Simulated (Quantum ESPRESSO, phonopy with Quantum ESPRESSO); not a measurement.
# TlOs (Pm-3m): linear response and finite displacements, part 3 of 4

Wanted: force constants of TlOs (Pm-3m) by two methods.

Quantum ESPRESSO 7.5; DFT LDA, scalar-relativistic, plane waves, JTH PAW pseudopotentials.

So far. Step 6 (Phonons on a q mesh): The acoustic modes at Γ come out as far as 0.2 cm⁻¹ from zero, where they should vanish, a small numerical error. Step 8 (Interpolated phonon bands): The path dips to 34i cm⁻¹. The relaxed cell has a = 3.240 Å (conventional setting).

The structure was built from a prototype and need not be the compound's stable phase.

### 9. Density of states

Sums over the zone need many more wavevectors than were solved, so the interpolation is sampled on a dense mesh.

matdyn.in

```
 &input
    asr='simple',
    flfrc='x.fc',
    dos=.true.,
    fldos='x.dos',
    nk1=14,
    nk2=14,
    nk3=14,
    deltaE=0.3,
 /
```

Launch:

```console
matdyn.x -in matdyn.in > matdyn.out
```

The log of the run:

```text
[banner, memory and clock lines left out]
Program MATDYN v.7.5

 mass for atomic type   1 not given; uses mass from file x.fc
 mass for atomic type   2 not given; uses mass from file x.fc
     Message from routine matdyn:
     Z* not found in file x.fc, TO-LO splitting at q=0 will be absent!

Note: The following floating-point exceptions are signalling: IEEE_UNDERFLOW_FLAG
```

The job ended after 4.2 s (1 thread of Arm Neoverse V2, shared host).

This step gave:

| Property | Result |
| --- | --- |
| share of modes beyond 3i cm⁻¹ on the dense interpolated mesh | 0.1185 |

The phonon density of states has structure finer than the step of the table below, so its rows give means over 10 cm⁻¹, whole bins alone (the curve runs from -33.3 to 175 cm⁻¹). Peaks (cm⁻¹: height): total -18.9: 0.0342, 51.9: 0.0353, 65.1: 0.0494, 123.9: 0.0497, 156.3: 0.100; Os -14.1: 0.0241, 51.9: 0.0292, 65.1: 0.0435, 90.3: 0.0216, 156.3: 0.0272; Tl -18.9: 0.0103, 123.9: 0.0419, 156.3: 0.0732.

Tetrahedra. Phonon density of states against wavenumber; means over each step; values in 1/cm⁻¹/cell:

| wavenumber (cm⁻¹) | total | Os | Tl |
| --- | --- | --- | --- |
| -20 | 0.0291 | 0.0206 | 0.00847 |
| -10 | 0.0266 | 0.0190 | 0.00756 |
| 0 | 0.0179 | 0.0129 | 0.00491 |
| 10 | 0.0179 | 0.0128 | 0.00512 |
| 20 | 0.0215 | 0.0155 | 0.00595 |
| 30 | 0.0254 | 0.0191 | 0.00622 |
| 40 | 0.0260 | 0.0203 | 0.00576 |
| 50 | 0.0326 | 0.0267 | 0.00590 |
| 60 | 0.0276 | 0.0239 | 0.00373 |
| 70 | 0.0307 | 0.0262 | 0.00441 |
| 80 | 0.0151 | 0.0119 | 0.00321 |
| 90 | 0.0176 | 0.0150 | 0.00264 |
| 100 | 0.00746 | 9.0e-4 | 0.00655 |
| 110 | 0.0260 | 0.00189 | 0.0241 |
| 120 | 0.0357 | 0.00528 | 0.0304 |
| 130 | 0.0388 | 0.00752 | 0.0313 |
| 140 | 0.0348 | 0.00908 | 0.0257 |
| 150 | 0.0436 | 0.0116 | 0.0320 |
| 160 | 0.0853 | 0.0222 | 0.0631 |
| 170 | 0.0288 | 0.00869 | 0.0202 |

### 10. Zone-centre analysis

A rigid shift of the crystal must cost nothing, but grids and finite bases break this; the acoustic sum rule is imposed before the matrix is diagonalised again.

dynmat.in

```
 &input
    fildyn='x.dyn1',
    asr='simple',
    fileig='dynmat.eig',
 /
```

Launch:

```console
dynmat.x -in dynmat.in > dynmat.out
```

The log of the run:

```text
[banner, memory and clock lines left out]
Program DYNMAT v.7.5

     Reading Dynamical Matrix from file x.dyn1
     ...Force constants read
     ...epsilon and Z* not read (not found on file)
     A direction for q was not specified:TO-LO splitting will be absent

     Polarizability (A^3 units)
     multiply by 1.000000 for Clausius-Mossotti correction
         0.000000    0.000000    0.000000
         0.000000    0.000000    0.000000
         0.000000    0.000000    0.000000

     IR activities are in (D/A)^2/amu units

# mode   [cm-1]    [THz]      IR
    1     -0.00   -0.0000    0.0000
    2     -0.00   -0.0000    0.0000
    3     -0.00   -0.0000    0.0000
    4    154.82    4.6414    0.0000
    5    154.82    4.6414    0.0000
    6    154.82    4.6414    0.0000
```

The job ended after 0.47 s (1 thread).

Unit eigenvectors of the mass-weighted matrix after the sum rule; no LO-TO term. The modes at Γ (shares of kinetic energy by element, %):

| mode | frequency (cm⁻¹) | symmetry | Os % | Tl % |
| --- | --- | --- | --- | --- |
| 1 | 0.0 | acoustic | 48 | 52 |
| 2 | 0.0 | acoustic | 48 | 52 |
| 3 | 0.0 | acoustic | 48 | 52 |
| 4 | 154.8 | T1u | 52 | 48 |
| 5 | 154.8 | T1u | 52 | 48 |
| 6 | 154.8 | T1u | 52 | 48 |

Displacements in mode 6 (154.8 cm⁻¹), the largest set to 1:
```
Os1  1.00  0.00  0.00
Tl2 -0.93  0.00  0.00
```

The rule moves no optical mode by more than 0.1 cm⁻¹.

### 11. Sum rules set otherwise (asr no)

Without the rule the raw error of the acoustic modes shows.

dynmat.in

```
 &input
    fildyn='x.dyn1',
    asr='no',
    fileig='dynmat.eig',
 /
```

Launch:

```console
dynmat.x -in dynmat.in > dynmat.out
```

The log of the run:

```text
[banner, memory and clock lines left out]
Program DYNMAT v.7.5

     Reading Dynamical Matrix from file x.dyn1
     ...Force constants read
     ...epsilon and Z* not read (not found on file)
     A direction for q was not specified:TO-LO splitting will be absent

     Polarizability (A^3 units)
     multiply by 1.000000 for Clausius-Mossotti correction
         0.000000    0.000000    0.000000
         0.000000    0.000000    0.000000
         0.000000    0.000000    0.000000

     IR activities are in (D/A)^2/amu units

# mode   [cm-1]    [THz]      IR
    1     -0.24   -0.0071    0.0000
    2     -0.24   -0.0071    0.0000
    3     -0.24   -0.0071    0.0000
    4    154.82    4.6414    0.0000
    5    154.82    4.6414    0.0000
    6    154.82    4.6414    0.0000
```

The job ended after 0.47 s (1 thread).

Zone-centre frequencies as printed; negative means imaginary. Modes:

| mode | frequency (cm⁻¹) |
| --- | --- |
| 1 | -0.24 |
| 2 | -0.24 |
| 3 | -0.24 |
| 4 | 154.8 |
| 5 | 154.8 |
| 6 | 154.8 |

Against the first rule no mode moves by more than 0.3 cm⁻¹.

### 12. Sum rules set otherwise (asr crystal)

The rule can be imposed in more than one way; the choices should agree where the raw error is small.

dynmat.in

```
 &input
    fildyn='x.dyn1',
    asr='crystal',
    fileig='dynmat.eig',
 /
```

Launch:

```console
dynmat.x -in dynmat.in > dynmat.out
```

The log of the run:

```text
[banner, memory and clock lines left out]
Program DYNMAT v.7.5

     Reading Dynamical Matrix from file x.dyn1
     ...Force constants read
     ...epsilon and Z* not read (not found on file)
     Acoustic Sum Rule: || Z*(ASR) - Z*(orig)|| =    0.000000E+00
     Acoustic Sum Rule: ||dyn(ASR) - dyn(orig)||=    2.884272E-05
     A direction for q was not specified:TO-LO splitting will be absent

     Polarizability (A^3 units)
     multiply by 1.000000 for Clausius-Mossotti correction
         0.000000    0.000000    0.000000
         0.000000    0.000000    0.000000
         0.000000    0.000000    0.000000

     IR activities are in (D/A)^2/amu units

# mode   [cm-1]    [THz]      IR
    1     -0.00   -0.0000    0.0000
    2     -0.00   -0.0000    0.0000
    3      0.00    0.0000    0.0000
    4    154.82    4.6414    0.0000
    5    154.82    4.6414    0.0000
    6    154.82    4.6414    0.0000
```

Elapsed: 0.47 s, on 1 thread.

Zone-centre frequencies as printed; negative means imaginary. Modes:

| mode | frequency (cm⁻¹) |
| --- | --- |
| 1 | 0 |
| 2 | 0 |
| 3 | 0 |
| 4 | 154.8 |
| 5 | 154.8 |
| 6 | 154.8 |

Against the first rule no mode moves by more than 0.1 cm⁻¹.

### 13. The dispersion under another sum rule (asr no)

The sum rule corrects the force constants themselves, so it can shift branches at any wavevector, low ones most.

matdyn.in

```
 &input
    asr='no',
    flfrc='x.fc',
    flfrq='x.freq',
    flvec='x.modes',
    q_in_band_form=.true.,
    q_in_cryst_coord=.true.,
 /
8
  0.0000000   0.0000000   0.0000000   8  ! GAMMA
  0.0000000   0.5000000   0.0000000   8  ! X
  0.5000000   0.5000000   0.0000000   8  ! M
  0.0000000   0.0000000   0.0000000   8  ! GAMMA
  0.5000000   0.5000000   0.5000000   8  ! R
  0.0000000   0.5000000   0.0000000   1  ! X
  0.5000000   0.5000000   0.5000000   8  ! R
  0.5000000   0.5000000   0.0000000   1  ! M
```

Launch:

```console
matdyn.x -in matdyn.in > matdyn.out
```

The log of the run:

```text
[banner, memory and clock lines left out]
Program MATDYN v.7.5

 mass for atomic type   1 not given; uses mass from file x.fc
 mass for atomic type   2 not given; uses mass from file x.fc
     Message from routine matdyn:
     Z* not found in file x.fc, TO-LO splitting at q=0 will be absent!
     Message from routine matdyn:
     Z* not found in file x.fc, TO-LO splitting at q=0 will be absent!

Note: The following floating-point exceptions are signalling: IEEE_UNDERFLOW_FLAG
```

It took 0.47 s on 1 thread.

Numbers from this step:

```
lowest frequency on the path : -33.51 cm⁻¹
```

At the labelled points the branches move by no more than 0.3 cm⁻¹.

### 14. Displaced cells

Forces on all atoms of a supercell with one atom moved give a row of the force constants; symmetry keeps the number of cells small.

phonopy's generate_displacements, with the cell and distance of the script printed below, gave the displaced supercells; each was written as a pw.x input.

disp-001.in

```
 &control
    calculation='scf',
    prefix='x',
    outdir='./tmp',
    pseudo_dir='./pseudo',
    tprnfor=.true.,
 /
 &system
    ibrav=0,
    nat=16,
    ntyp=2,
    ecutwfc=40.0,
    ecutrho=200.0,
    occupations='smearing',
    smearing='mv',
    degauss=0.02,
 /
 &electrons
    conv_thr=1.0d-10,
    mixing_beta=0.7,
    electron_maxstep=100,
 /
ATOMIC_SPECIES
 Os    190.2300  Os.upf
 Tl    204.3800  Tl.upf
CELL_PARAMETERS angstrom
     6.480886862    0.000000000    0.000000000
     0.000000000    6.480886862    0.000000000
     0.000000000    0.000000000    6.480886862
ATOMIC_POSITIONS crystal
 Os     0.001542999   0.000000000   0.000000000
 Os     0.500000000   0.000000000   0.000000000
 Os     0.000000000   0.500000000   0.000000000
 Os     0.500000000   0.500000000   0.000000000
 Os     0.000000000   0.000000000   0.500000000
 Os     0.500000000   0.000000000   0.500000000
 Os     0.000000000   0.500000000   0.500000000
 Os     0.500000000   0.500000000   0.500000000
 Tl     0.250000000   0.250000000   0.250000000
 Tl     0.750000000   0.250000000   0.250000000
 Tl     0.250000000   0.750000000   0.250000000
 Tl     0.750000000   0.750000000   0.250000000
 Tl     0.250000000   0.250000000   0.750000000
 Tl     0.750000000   0.250000000   0.750000000
 Tl     0.250000000   0.750000000   0.750000000
 Tl     0.750000000   0.750000000   0.750000000
K_POINTS automatic
 5 5 5 0 0 0
```

Launch:

```console
OMP_NUM_THREADS=1 pw.x -in disp-001.in > disp-001.out
```

The log of the run:

```text
[banners, grids, parts of the stress and lines that vanish by symmetry left out]
[banner, memory and clock lines left out]
Program PWSCF v.7.5

[...]
kinetic-energy cutoff     =      40.0000  Ry
     charge density cutoff     =     200.0000  Ry
     scf convergence threshold =      1.0E-10
[...]
Exchange-correlation= SLA PW NOGX NOGC
                           (   1   4   0   0   0   0   0)
[...]
8 Sym. Ops. (no inversion) found
[...]
number of k points=    18  Marzari-Vanderbilt smearing, width (Ry)=  0.0200
[...]
c_bands:  1 eigenvalues not converged
[...]
End of self-consistent calculation
[...]
the Fermi energy is    16.0377 ev
!    total energy              =  -11943.38297662 Ry
[...]
convergence has been achieved in  24 iterations
[...]
atom    1 type  1   force =    -0.00183460    0.00000000    0.00000000
     atom    2 type  1   force =     0.00037187    0.00000000    0.00000000
     atom    3 type  1   force =    -0.00062418    0.00000000    0.00000000
     atom    4 type  1   force =     0.00021403    0.00000000    0.00000000
     atom    5 type  1   force =    -0.00062418    0.00000000    0.00000000
     atom    6 type  1   force =     0.00021403    0.00000000    0.00000000
     atom    7 type  1   force =    -0.00017916    0.00000000    0.00000000
     atom    8 type  1   force =    -0.00091912    0.00000000    0.00000000
     atom    9 type  2   force =     0.00043098    0.00052467    0.00052467
     atom   10 type  2   force =     0.00041435   -0.00051214   -0.00051214
     atom   11 type  2   force =     0.00043098   -0.00052467    0.00052467
     atom   12 type  2   force =     0.00041435    0.00051214   -0.00051214
     atom   13 type  2   force =     0.00043098    0.00052467   -0.00052467
     atom   14 type  2   force =     0.00041435   -0.00051214    0.00051214
     atom   15 type  2   force =     0.00043098   -0.00052467   -0.00052467
     atom   16 type  2   force =     0.00041435    0.00051214    0.00051214
     Total force =     0.003314     Total SCF correction =     0.000017

     XML data file, charge density, pseudopotentials, collected wavefunctions
```

The job ended after 17 min (1 thread).

### 15. Displaced cells

disp-002.in, as its differences from disp-001.in of step 14:

```diff
@@ -30,3 +30,3 @@
 ATOMIC_POSITIONS crystal
- Os     0.001542999   0.000000000   0.000000000
+ Os     0.000000000   0.000000000   0.000000000
  Os     0.500000000   0.000000000   0.000000000
@@ -38,3 +38,3 @@
  Os     0.500000000   0.500000000   0.500000000
- Tl     0.250000000   0.250000000   0.250000000
+ Tl     0.251542999   0.250000000   0.250000000
  Tl     0.750000000   0.250000000   0.250000000
```

Launch:

```console
OMP_NUM_THREADS=1 pw.x -in disp-002.in > disp-002.out
```

The log of the run:

```text
[banners, grids, parts of the stress and lines that vanish by symmetry left out]
[banner, memory and clock lines left out]
Program PWSCF v.7.5

[...]
kinetic-energy cutoff     =      40.0000  Ry
     charge density cutoff     =     200.0000  Ry
     scf convergence threshold =      1.0E-10
[...]
Exchange-correlation= SLA PW NOGX NOGC
                           (   1   4   0   0   0   0   0)
[...]
8 Sym. Ops. (no inversion) found ( 6 have fractional translation)
[...]
number of k points=    18  Marzari-Vanderbilt smearing, width (Ry)=  0.0200
[...]
End of self-consistent calculation
[...]
the Fermi energy is    16.0377 ev
!    total energy              =  -11943.38294934 Ry
[...]
convergence has been achieved in  17 iterations
[...]
atom    1 type  1   force =     0.00041864    0.00051068    0.00051068
     atom    2 type  1   force =     0.00042814   -0.00052655   -0.00052655
     atom    3 type  1   force =     0.00041864   -0.00051068    0.00051068
     atom    4 type  1   force =     0.00042814    0.00052655   -0.00052655
     atom    5 type  1   force =     0.00041864    0.00051068   -0.00051068
     atom    6 type  1   force =     0.00042814   -0.00052655    0.00052655
     atom    7 type  1   force =     0.00041864   -0.00051068   -0.00051068
     atom    8 type  1   force =     0.00042814    0.00052655    0.00052655
     atom    9 type  2   force =    -0.00471504    0.00000000    0.00000000
     atom   10 type  2   force =     0.00149939    0.00000000    0.00000000
     atom   11 type  2   force =    -0.00017430    0.00000000    0.00000000
     atom   12 type  2   force =     0.00003425    0.00000000    0.00000000
     atom   13 type  2   force =    -0.00017430    0.00000000    0.00000000
     atom   14 type  2   force =     0.00003425    0.00000000    0.00000000
     atom   15 type  2   force =    -0.00011214    0.00000000    0.00000000
     atom   16 type  2   force =     0.00022080    0.00000000    0.00000000
     Total force =     0.005508     Total SCF correction =     0.000031

     XML data file, charge density, pseudopotentials, collected wavefunctions
```

Run time: 14 min. Hardware: 1 thread.

[end of part 3 of 4]

[Host names and launcher messages were left out of these logs when they were recorded.]

[Logs are printed without paths, hosts, clocks, repeated set-up lines and the standing remarks that a program may print on its own settings, such as how far it seeks lower states.]

[Hosts, paths, dates, database ids (printed as entryN), source tags and the programs' standing remarks are cut or masked in the printed files.]
